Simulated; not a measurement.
## Relaxing twisted fluorographene monolayer on bilayer, 27.80° (156 atoms)

Aim: bring twisted fluorographene monolayer on bilayer, 27.80° (156 atoms) to a nearby minimum of the energy and see what moves.

Method: Kohn-Sham DFT, RPBE+D3(BJ), PAW (set soft_2), plane waves.

Report form: the programs' logs are mostly left out.

**1. Set-up**

The cell holds 156 atoms: 78 C and 78 F. Cell: a = 9.374 Å, b = 9.374 Å, c = 31.440 Å, α = 90.0°, β = 90.0°, γ = 120.0°. It derives from CF (fluorographene). Fluorographene (a = 2.6 Å) under fluorographene (a = 2.6 Å), monolayer on bilayer, commensurate cell of 13 unit cells a layer, twist 27.80 deg; facing planes 2.85, 2.87 Å apart; 16 Å of vacuum; layers as built, displaced by a Gaussian of 0.01 Å. Regions: layer 1, 52 atoms (26 C and 26 F); layer 2, 52 atoms (26 C and 26 F); layer 3, 52 atoms (26 C and 26 F). Vacuum lies along c.

Limits known from the start: Sampling is at Γ alone, for a cell whose shortest periodic width is 8 Å.

**2. Single point at the start**

A single point comes first, to see the forces before anything moves.

input.yaml

```yaml
crystal:
  lattice:
    - [9.3744, 0.0, 0.0]
    - [-4.6872, 8.11847, 0.0]
    - [0.0, 0.0, 31.44]
  atoms:
    - { symbol: C, position: [0.12941, 0.17959, 0.31377] }
    - { symbol: C, position: [0.17756, 0.04813, 0.29796] }
    - { symbol: F, position: [0.1291, 0.17866, 0.35747] }
    - { symbol: F, position: [0.17952, 0.04968, 0.25493] }
    - { symbol: C, position: [0.20441, 0.48658, 0.31464] }
    - { symbol: C, position: [0.25482, 0.35896, 0.29793] }
    - { symbol: F, position: [0.20419, 0.48725, 0.35743] }
    - { symbol: F, position: [0.25666, 0.35927, 0.25508] }
    - { symbol: C, position: [0.28115, 0.79389, 0.31377] }
    - { symbol: C, position: [0.33256, 0.66535, 0.29855] }
    - { symbol: F, position: [0.28215, 0.79424, 0.35698] }
    - { symbol: F, position: [0.3311, 0.66553, 0.25422] }
    - { symbol: C, position: [0.35923, 0.10301, 0.31343] }
    - { symbol: C, position: [0.40899, 0.97428, 0.2985] }
    - { symbol: F, position: [0.36045, 0.10436, 0.35757] }
    - { symbol: F, position: [0.40938, 0.97563, 0.25446] }
    - { symbol: C, position: [0.43573, 0.40976, 0.31383] }
    - { symbol: C, position: [0.48497, 0.28095, 0.29824] }
    - { symbol: F, position: [0.43547, 0.40889, 0.35775] }
    - { symbol: F, position: [0.48635, 0.28232, 0.25437] }
    - { symbol: C, position: [0.51065, 0.71668, 0.31351] }
    - { symbol: C, position: [0.56291, 0.59023, 0.2985] }
    - { symbol: F, position: [0.51399, 0.72026, 0.35786] }
    - { symbol: F, position: [0.56408, 0.59005, 0.25507] }
    - { symbol: C, position: [0.58931, 0.02601, 0.31343] }
    - { symbol: C, position: [0.64213, 0.89682, 0.29839] }
    - { symbol: F, position: [0.59035, 0.02548, 0.358] }
    - { symbol: F, position: [0.64044, 0.89698, 0.25462] }
    - { symbol: C, position: [0.66717, 0.33455, 0.31336] }
    - { symbol: C, position: [0.71692, 0.20518, 0.29786] }
    - { symbol: F, position: [0.66834, 0.33502, 0.35718] }
    - { symbol: F, position: [0.71834, 0.20441, 0.25452] }
    [... 118 atom lines left out ...]
    - { symbol: F, position: [0.97333, 0.40938, 0.74529] }
    - { symbol: F, position: [0.02504, 0.59138, 0.64213] }
    - { symbol: C, position: [0.90004, 0.64322, 0.70196] }
    - { symbol: C, position: [0.95144, 0.81948, 0.68662] }
    - { symbol: F, position: [0.89721, 0.64206, 0.74572] }
    - { symbol: F, position: [0.9498, 0.82097, 0.64236] }
kpoints:
  mp_grid: { grid: [1, 1, 1] }
hamiltonian:
  xc: rpbe
  dispersion: d3bj
scf:
  occupations: { method: fixed }
output:
  forces: true
  populations: intrinsic
  dos:
    method: { smearing: { sigma: 0.1 } }
    de: 0.1
    projected:
      site_lists:
        C: [C]
        F: [F]
        layer_1: [0, 1, 2, 3, 4, 5, 6, 7, 8, 9, 10, 11, 12, 13, 14, 15, 16, 17, 18, 19, 20, 21, 22, 23, 24, 25, 26, 27, 28, 29, 30, 31, 32, 33, 34, 35, 36, 37, 38, 39, 40, 41, 42, 43, 44, 45, 46, 47, 48, 49, 50, 51]
        layer_2: [52, 53, 54, 55, 56, 57, 58, 59, 60, 61, 62, 63, 64, 65, 66, 67, 68, 69, 70, 71, 72, 73, 74, 75, 76, 77, 78, 79, 80, 81, 82, 83, 84, 85, 86, 87, 88, 89, 90, 91, 92, 93, 94, 95, 96, 97, 98, 99, 100, 101, 102, 103]
        layer_3: [104, 105, 106, 107, 108, 109, 110, 111, 112, 113, 114, 115, 116, 117, 118, 119, 120, 121, 122, 123, 124, 125, 126, 127, 128, 129, 130, 131, 132, 133, 134, 135, 136, 137, 138, 139, 140, 141, 142, 143, 144, 145, 146, 147, 148, 149, 150, 151, 152, 153, 154, 155]
  eigenvalues: true
```

The run is started by

```console
> dft run input.yaml --threads 4 --pin off --max-ram 8192MiB --backend cpu --events-out ev --progress --plain --runs-dir out
```

Elapsed: 62 s, on 4 threads of AMD EPYC 7R43, shared host; peak memory 3.6 GiB.

The run gave:

```
free energy                                      : -82834.6055 eV
free energy per atom                             : -530.9911 eV/atom
SCF cycles                                       : 9
r.m.s. force component                           : 0.3992 eV/Å
longest force                                    : 1.627 eV/Å
Fermi energy                                     : -0.6023 eV
gap (highest filled to lowest empty level) : 3.04 eV
```

The r.m.s. force component of 0.40 eV/Å sets the starting point.

Length of the force by element:

```csv
element,coordination,atoms,mean length of the force (eV/Å),spread,least,most
C,all,78,0.813,0.307,0.269,1.63
F,all,78,0.393,0.214,0.0513,0.908
```

**3. Relaxation**

With the cell held, the atoms are moved downhill towards a nearby minimum.

input.yaml, the sections that differ from step 2:

```yaml
output:
  forces: true
relax:
  f_tol: 0.03
  max_steps: 200
# crystal, kpoints, hamiltonian, scf: as in step 2
```

Run time: 98 s. Hardware: 4 threads; peak memory 3.2 GiB; 6.2 min of CPU time.

Step by step:

```csv
step,energy less that of the first step (eV),largest force component (eV/Å)
1,0.0000,1.4958
2,-0.5722,0.6735
3,-0.7425,0.0133
4,-0.7425,0.0134
```

The atoms that moved most (Å):

```csv
atom,dx,dy,dz,length
C37,-0.019,0.000,0.040,0.044
C74,-0.009,0.022,-0.028,0.037
C105,0.001,0.033,-0.012,0.035
C154,-0.030,0.009,-0.016,0.035
F47,0.030,-0.007,0.012,0.033
C98,-0.023,-0.009,-0.021,0.032
F11,-0.005,0.004,0.031,0.032
C2,0.002,0.024,0.020,0.032
```

The relaxation changed the energy by -4.76 meV/atom, and atoms moved by 0.02 Å r.m.s., 0.044 Å at most.

**4. Distances and neighbours after relaxation**

Bonds before and after, by the cutoffs listed below:

```csv
pair,bonds before,bonds after,mean before (Å),mean after (Å),spread before (Å),spread after (Å)
C-C,117,117,1.578,1.580,0.015,0.000
C-F,78,78,1.377,1.375,0.014,0.000
```

Normalised to the volume that the atoms fill. g(r), total and by pair (bins of 0.2 Å):

```csv
r (Å),total,C-C,C-F,F-F
1.30,1.79,0.00,3.58,0.00
1.50,2.04,8.20,0.00,0.00
1.70,0.00,0.00,0.00,0.00
1.90,0.00,0.00,0.00,0.00
2.10,0.00,0.00,0.00,0.00
2.30,1.80,0.00,3.60,0.00
2.50,1.60,3.08,0.00,3.33
2.70,1.41,2.92,0.00,2.69
2.90,2.41,0.00,4.75,0.14
3.10,0.71,2.22,0.00,0.62
3.30,0.06,0.00,0.00,0.25
3.50,1.28,0.00,1.64,1.84
3.70,0.00,0.00,0.00,0.00
3.90,0.05,0.00,0.00,0.21
4.10,0.74,2.50,0.00,0.46
4.30,1.15,0.00,2.18,0.22
4.50,1.47,1.99,0.44,3.02
4.70,1.04,0.00,1.98,0.19
4.90,0.42,0.00,0.51,0.66
5.10,0.98,0.79,0.37,2.40
5.30,1.22,0.71,1.67,0.84
5.50,0.53,1.38,0.34,0.07
5.70,0.99,0.27,1.82,0.03
5.90,0.14,0.09,0.15,0.15
6.10,0.59,0.73,0.58,0.47
6.30,0.90,0.73,0.63,1.60
6.50,0.44,1.21,0.14,0.25
6.70,0.39,0.62,0.15,0.65
```

Bonds by pair of elements; cutoffs follow the first minimum of g(r), held within bounds set by covalent radii, and pairs that aren't listed don't count as bonded:

```csv
pair A-B,cutoff (Å),bonds,mean length (Å),spread (Å),shortest (Å),B about A,A about B
C-C,1.85,117,1.58,0,1.58,3,3
C-F,1.62,78,1.38,0,1.38,1,1
```

How many atoms have how many bonded neighbours:

```csv
element,mean,1,4
C,4,0,78
F,1,78,0
```

Bond angles, per cent of each kind in bins of 5°:

```csv
angle (°),C-C-F,C-C-C
105–110,100.0,0.0
110–115,0.0,100.0
```

Bond angles (no mean is given where the spread exceeds 20°):

```csv
angle,count,mean (°),spread (°)
C-C-F,234,108,0
C-C-C,234,111,0
```

By these cutoffs all C atoms have 4 and all F atoms have 1 bonded neighbour.

**5. Single point at the relaxed geometry**

One more single point at the end of the walk gives the fuller output and checks the residual forces.

input.yaml

```yaml
crystal:
  lattice:
    - [9.3744, 0.0, 0.0]
    - [-4.6872, 8.11847, 0.0]
    - [0.0, 0.0, 31.44]
  atoms:
    - { symbol: C, position: [0.12804, 0.17934, 0.31426] }
    - { symbol: C, position: [0.17931, 0.05112, 0.2986] }
    - { symbol: F, position: [0.12806, 0.17932, 0.35799] }
    - { symbol: F, position: [0.17931, 0.05118, 0.25485] }
    - { symbol: C, position: [0.20491, 0.48705, 0.31426] }
    - { symbol: C, position: [0.25619, 0.35886, 0.29861] }
    - { symbol: F, position: [0.20497, 0.48704, 0.35799] }
    - { symbol: F, position: [0.25624, 0.35885, 0.25487] }
    - { symbol: C, position: [0.28185, 0.79475, 0.31424] }
    - { symbol: C, position: [0.33311, 0.66654, 0.2986] }
    - { symbol: F, position: [0.28186, 0.79478, 0.35797] }
    - { symbol: F, position: [0.33313, 0.66651, 0.25485] }
    - { symbol: C, position: [0.35881, 0.10242, 0.31424] }
    - { symbol: C, position: [0.41011, 0.97423, 0.29858] }
    - { symbol: F, position: [0.35882, 0.10234, 0.35798] }
    - { symbol: F, position: [0.41013, 0.97426, 0.25484] }
    - { symbol: C, position: [0.4357, 0.41013, 0.31427] }
    - { symbol: C, position: [0.48696, 0.28191, 0.29861] }
    - { symbol: F, position: [0.43575, 0.41015, 0.358] }
    - { symbol: F, position: [0.487, 0.28191, 0.25485] }
    - { symbol: C, position: [0.51258, 0.71779, 0.31425] }
    - { symbol: C, position: [0.5639, 0.58962, 0.29861] }
    - { symbol: F, position: [0.51265, 0.71783, 0.35798] }
    - { symbol: F, position: [0.56394, 0.58959, 0.25486] }
    - { symbol: C, position: [0.58959, 0.02551, 0.31424] }
    - { symbol: C, position: [0.64084, 0.89726, 0.29859] }
    - { symbol: F, position: [0.58962, 0.0255, 0.35797] }
    - { symbol: F, position: [0.64083, 0.89724, 0.25484] }
    - { symbol: C, position: [0.66646, 0.33318, 0.31425] }
    - { symbol: C, position: [0.71778, 0.20499, 0.29859] }
    - { symbol: F, position: [0.66652, 0.33315, 0.35798] }
    - { symbol: F, position: [0.71781, 0.20496, 0.25484] }
    [... 118 atom lines left out ...]
    - { symbol: F, position: [0.97427, 0.41035, 0.74551] }
    - { symbol: F, position: [0.02551, 0.5898, 0.64236] }
    - { symbol: C, position: [0.8974, 0.64107, 0.70176] }
    - { symbol: C, position: [0.94875, 0.82056, 0.68612] }
    - { symbol: F, position: [0.89733, 0.64102, 0.74551] }
    - { symbol: F, position: [0.94867, 0.82058, 0.64238] }
kpoints:
  mp_grid: { grid: [1, 1, 1] }
hamiltonian:
  xc: rpbe
  dispersion: d3bj
scf:
  occupations: { method: fixed }
output:
  forces: true
  populations: true
  dos:
    method: { smearing: { sigma: 0.08 } }
    de: 0.1
    projected:
      site_lists:
        C: [C]
        F: [F]
        layer_1: [0, 1, 2, 3, 4, 5, 6, 7, 8, 9, 10, 11, 12, 13, 14, 15, 16, 17, 18, 19, 20, 21, 22, 23, 24, 25, 26, 27, 28, 29, 30, 31, 32, 33, 34, 35, 36, 37, 38, 39, 40, 41, 42, 43, 44, 45, 46, 47, 48, 49, 50, 51]
        layer_2: [52, 53, 54, 55, 56, 57, 58, 59, 60, 61, 62, 63, 64, 65, 66, 67, 68, 69, 70, 71, 72, 73, 74, 75, 76, 77, 78, 79, 80, 81, 82, 83, 84, 85, 86, 87, 88, 89, 90, 91, 92, 93, 94, 95, 96, 97, 98, 99, 100, 101, 102, 103]
        layer_3: [104, 105, 106, 107, 108, 109, 110, 111, 112, 113, 114, 115, 116, 117, 118, 119, 120, 121, 122, 123, 124, 125, 126, 127, 128, 129, 130, 131, 132, 133, 134, 135, 136, 137, 138, 139, 140, 141, 142, 143, 144, 145, 146, 147, 148, 149, 150, 151, 152, 153, 154, 155]
  eigenvalues: true
  write_density: true
  write_potential: true
  volumetric_format: npy
```

Wall time 75 s (4 threads); peak memory 3.5 GiB.

Numbers from this run:

```
free energy                                      : -82835.3479 eV
free energy per atom                             : -530.9958 eV/atom
SCF cycles                                       : 9
r.m.s. force component                           : 0.00482 eV/Å
longest force                                    : 0.01871 eV/Å
Fermi energy                                     : -0.6454 eV
gap (highest filled to lowest empty level) : 3.127 eV
potential in mid-vacuum, over the Fermi level    : 7.58 eV
potential 4.5 Å over the upper face              : 7.578 eV
potential 4.5 Å under the lower face             : 7.58 eV
spilling of the projection                       : 0.006739
```

Löwdin charges by element (they lack the spilled electrons, 0.037 e an atom on average):

```csv
element,coordination,atoms,mean charge (e),spread,least,most
C,all,78,0.292,4.0e-4,0.292,0.293
F,all,78,-0.218,4.0e-4,-0.219,-0.218
```

By region:

```csv
region,atoms,mean length of the force (eV/Å)
layer 1,52,0.008
layer 2,52,0.007
layer 3,52,0.007
```

States in the cell by windows of 1 eV, zero at the Fermi level; the larger projections on atomic orbitals stand beside the total:

```csv
from (eV),to (eV),total,F p,layer 3,layer 1,layer 2,C p,C s
-14,-13,10.4,1.1,3.4,3.3,3.6,3.8,4.5
-13,-12,25.6,2.7,8.5,8.6,8.3,9.3,11.0
-12,-11,36.0,5.1,11.9,11.9,11.9,20.0,9.1
-11,-10,0.0,0.0,0.0,0.0,0.0,0.0,0.0
-10,-9,4.2,2.8,1.4,1.4,1.2,0.5,0.2
-9,-8,47.9,27.3,15.5,15.5,16.4,10.3,5.3
-8,-7,97.9,42.3,32.5,32.6,31.9,47.8,2.7
-7,-6,75.4,48.6,25.1,25.1,24.8,23.8,0.5
-6,-5,38.6,16.5,12.7,12.7,13.0,21.2,0.6
-5,-4,67.0,56.6,21.9,22.0,22.8,8.0,1.8
-4,-3,136.4,125.3,45.5,45.4,44.6,6.9,3.1
-3,-2,71.2,54.8,23.5,23.5,23.5,12.9,2.8
-2,-1,37.3,23.7,12.4,12.4,12.3,13.1,0.3
-1,0,8.0,3.2,2.6,2.6,2.7,4.7,0.0
0,1,4.0,1.6,1.4,1.4,1.3,2.4,0.0
1,2,0.0,0.0,0.0,0.0,0.0,0.0,0.0
2,3,0.1,0.0,0.0,0.0,0.0,0.0,0.0
3,4,5.9,1.3,1.9,1.9,1.9,3.7,0.1
4,5,0.0,0.0,0.0,0.0,0.0,0.0,0.0
```

The curve was stored every 0.100 eV, coarse against its broadening of 0.08 eV, so these counts are rough.

With fixed occupations the program's Fermi level is the highest filled level; weight inside the gap is the broadening of levels at its edges.

Between -26 and -14 eV lie 198 more states.

The levels nearest the highest filled one (over half full), pooled over k-points and spins:

```csv
level less the highest filled one (eV),occupation
-0.0066,2
-0.0065,2
-0.0025,2
-0.0021,2
-3.0e-4,2
0,2
3.13,0
3.28,0
3.47,0
5.20,0
5.20,0
5.20,0
```

Planar average of the electrostatic potential energy along the normal, with the Fermi level as zero, after a running mean with a triangular window 4 Å wide at its base:

```csv
height (Å),potential energy (eV)
0.0,7.58
0.9,7.58
1.7,7.58
2.6,7.58
3.6,7.58
4.5,7.58
5.4,7.55
6.3,6.71
7.1,3.94
8.0,-1.56
8.9,-7.10
9.9,-9.18
10.8,-4.90
11.6,1.06
12.5,4.02
13.4,2.69
14.3,-2.94
15.1,-8.08
16.2,-8.55
17.0,-3.67
17.9,2.22
18.8,4.21
19.6,2.02
20.5,-3.90
21.4,-8.68
22.4,-7.91
23.3,-2.67
24.2,3.18
25.0,6.35
25.9,7.52
26.8,7.58
27.7,7.58
28.7,7.58
29.5,7.58
30.4,7.58
31.3,7.58
```

Electrostatic potential energy in the ca plane at fractional y = 0.051, with atoms of C and F within 0.2 Å of it. With pseudopotentials it is smooth inside the atoms' cores, unlike the true potential.

Ten even steps from '0' (-41 eV) to '9' (7 eV), each cell a mean:
```
99999999999999988877788999999997677546788899
99999999999999866754678999999999998754676699
99999999999999867765678899999999998765787799
99999999999999999877778999999999888767889999
99999999999999999988888999999983255126899999
99999999999999999988889999999960012003899999
99999999999999999988888999999972144115899999
99999999999999999887567778999998787667899999
99999999999999999873015203899999998888899999
99999999999999999871003001899999998888899999
99999999999999999874236435999999998888899999
99999999999999998877678889999999988777888999
99999999999999867765688999999999988754686699
99999999999999867764678999999999998754676699
99999999999999988875457657999999998877888999
99999999999999999874015314999999998888899999
99999999999999999875236425999999998888899999
99999999999999878865678889999999998766787899
99999999999999311510278999999999998610341159
99999999999998100200068999999999998400110039
99999999999999412520378999999999998610341269
99999999999999988876788999999998887656788899
99999999999999999888888999999983255126899999
99999999999999999888888999999982144005889999
```
Columns run along c (16.0 Å, from fractional 0.08 to 0.59 of the cell; values clipped at the 3rd and 97th percentile), rows up along a (9.4 Å). Atoms in or near the plane, at fractional coordinates: C at (0.30, 0.18), F at (0.25, 0.18), C at (0.51, 0.18), F at (0.55, 0.18).

Valence density in the ca plane at fractional y = 0.051, with atoms of C and F within 0.2 Å of it. It is the smooth field of the valence electrons, not physical close to the nuclei.

Values in units of 1e0 e/Å³, 13 rows by 16 columns, each cell a mean:
```
0.2 0.9 0.6 0.4 0.1 0.0 0.1 0.8 0.7 0.9 0.8 0.2 0.1 1.2 0.6 0.6
0.2 0.8 0.8 0.7 0.4 0.1 0.0 0.2 0.4 0.7 0.8 0.2 0.2 7.1 1.8 1.0
0.0 0.1 0.2 0.2 0.2 0.0 0.3 3.8 1.2 0.7 0.1 0.0 0.1 1.5 0.8 1.0
0.0 0.1 0.2 0.2 0.2 0.0 0.3 4.1 1.2 0.7 0.1 0.0 0.0 0.1 0.4 1.3
0.0 0.1 0.6 1.2 3.7 0.4 0.0 0.2 0.2 0.2 0.1 0.0 0.1 0.8 0.6 1.0
0.0 0.1 0.6 1.2 4.3 0.5 0.0 0.1 0.2 0.2 0.1 0.0 0.1 0.9 0.6 0.6
0.2 0.8 0.6 0.5 0.3 0.1 0.1 0.4 0.6 0.8 0.8 0.2 0.0 0.1 0.4 1.3
0.2 0.9 0.9 0.7 0.6 0.1 0.0 0.2 0.4 0.7 0.9 0.2 0.0 0.1 0.3 1.3
0.0 0.1 0.7 1.2 3.2 0.4 0.0 0.1 0.2 0.2 0.1 0.0 0.0 0.1 0.1 0.3
0.2 1.2 0.9 0.8 0.7 0.1 0.0 0.1 0.4 0.7 1.2 0.3 0.0 0.1 0.1 0.2
1.0 7.2 1.6 0.7 0.1 0.0 0.0 0.1 0.6 1.6 6.9 1.3 0.1 0.8 0.6 0.9
0.3 1.5 0.7 0.4 0.1 0.0 0.1 0.6 0.7 1.0 1.5 0.3 0.1 0.8 0.6 0.6
0.0 0.1 0.2 0.2 0.1 0.0 0.3 3.3 1.2 0.7 0.1 0.0 0.0 0.1 0.1 0.2
```
Columns run along c (16.0 Å, from fractional 0.22 to 0.72 of the cell), rows up along a (9.4 Å). Atoms in or near the plane, at fractional coordinates: C at (0.30, 0.18), F at (0.25, 0.18), C at (0.51, 0.18), F at (0.55, 0.18), C at (0.69, 0.87), F at (0.64, 0.87).

Mean Löwdin charges: C +0.29, F -0.22 e (they miss 0.67 % of the electrons, so they add up to more than the cell's charge). Charges this small depend on the projection, at times even in sign. The largest share in the top eV of filled states is C p (59 % of the projected weight), and in the lowest eV of empty states C p (64 % of the projected weight). The potential stands 7.58 eV above the highest filled level over the upper face and 7.58 eV under the lower one, a reading of the ionisation potential at this level on the run's k-points.

A closer look about F140, picked at random: 11 atoms, nearest first, numbered in the order of the input, with positions taken from that point.

```csv
atom,x,y,z,distance (Å),bonds,Löwdin charge (e)
F140,0.00,0.00,0.00,0.00,1,-0.22
C138,0.00,0.00,1.38,1.38,4,0.29
C149,-1.44,0.42,1.87,2.40,4,0.29
C133,1.08,1.04,1.87,2.40,4,0.29
C137,0.36,-1.46,1.87,2.40,4,0.29
F124,2.52,0.62,0.00,2.60,1,-0.22
F108,-2.52,-0.62,0.00,2.60,1,-0.22
F152,-1.80,1.87,0.00,2.60,1,-0.22
F136,0.72,2.50,0.00,2.60,1,-0.22
F128,1.80,-1.87,0.00,2.60,1,-0.22
F144,-0.72,-2.50,0.00,2.60,1,-0.22
```

The column of bonds counts only the pairs C-C within 1.85 Å, C-F within 1.62 Å; other neighbours, such as metal atoms beside each other in a compound, aren't counted, and periodic images can show an atom twice.

**6. Outcome**

```
energy change in the relaxation                  : -4.759 meV/atom
r.m.s. displacement                              : 0.02 Å
largest displacement                             : 0.044 Å
free energy per atom                             : -530.9958 eV/atom
r.m.s. force component                           : 0.00482 eV/Å
gap (highest filled to lowest empty level) : 3.127 eV
potential in mid-vacuum, over the Fermi level    : 7.58 eV
wall time of the 3 DFT runs                      : 3.9 min
```

Relaxation lowers the energy by 4.76 meV/atom and moves atoms by 0.02 Å r.m.s.; the r.m.s. force component goes from 0.40 to 0.0048 eV/Å, and the gap from 3.04 to 3.13 eV. By the final cutoffs no bond was broken or made. The r.m.s. move is of the size of the random displacements put into the start (0.017 Å r.m.s. in three dimensions). From the first step to the last the energy fell by 0.742 eV, and the largest move was 0.044 Å (C37). The C-F bonds go from 1.377 Å (spread 0.014) to 1.375 Å (spread 0.000). With the cutoffs above, all C atoms have 4 and all F atoms have 1 bonded neighbour. The highest filled and lowest empty levels differ by 3.13 eV at Γ alone; the mesh holds the band edges only if they fold onto it, so the gap at this level can be narrower or closed, while semilocal functionals tend to narrow gaps against experiment. The potential stands 7.58 eV above the highest filled level over the upper face and 7.58 eV under the lower one, a reading of the ionisation potential at this level on the run's k-points.

[Logs are printed without paths, hosts, clocks, repeated set-up lines and the standing remarks that a program may print on its own settings, such as how far it seeks lower states.]

[Hosts, paths, dates, database ids (printed as entryN), source tags and the programs' standing remarks are cut or masked in the printed files.]
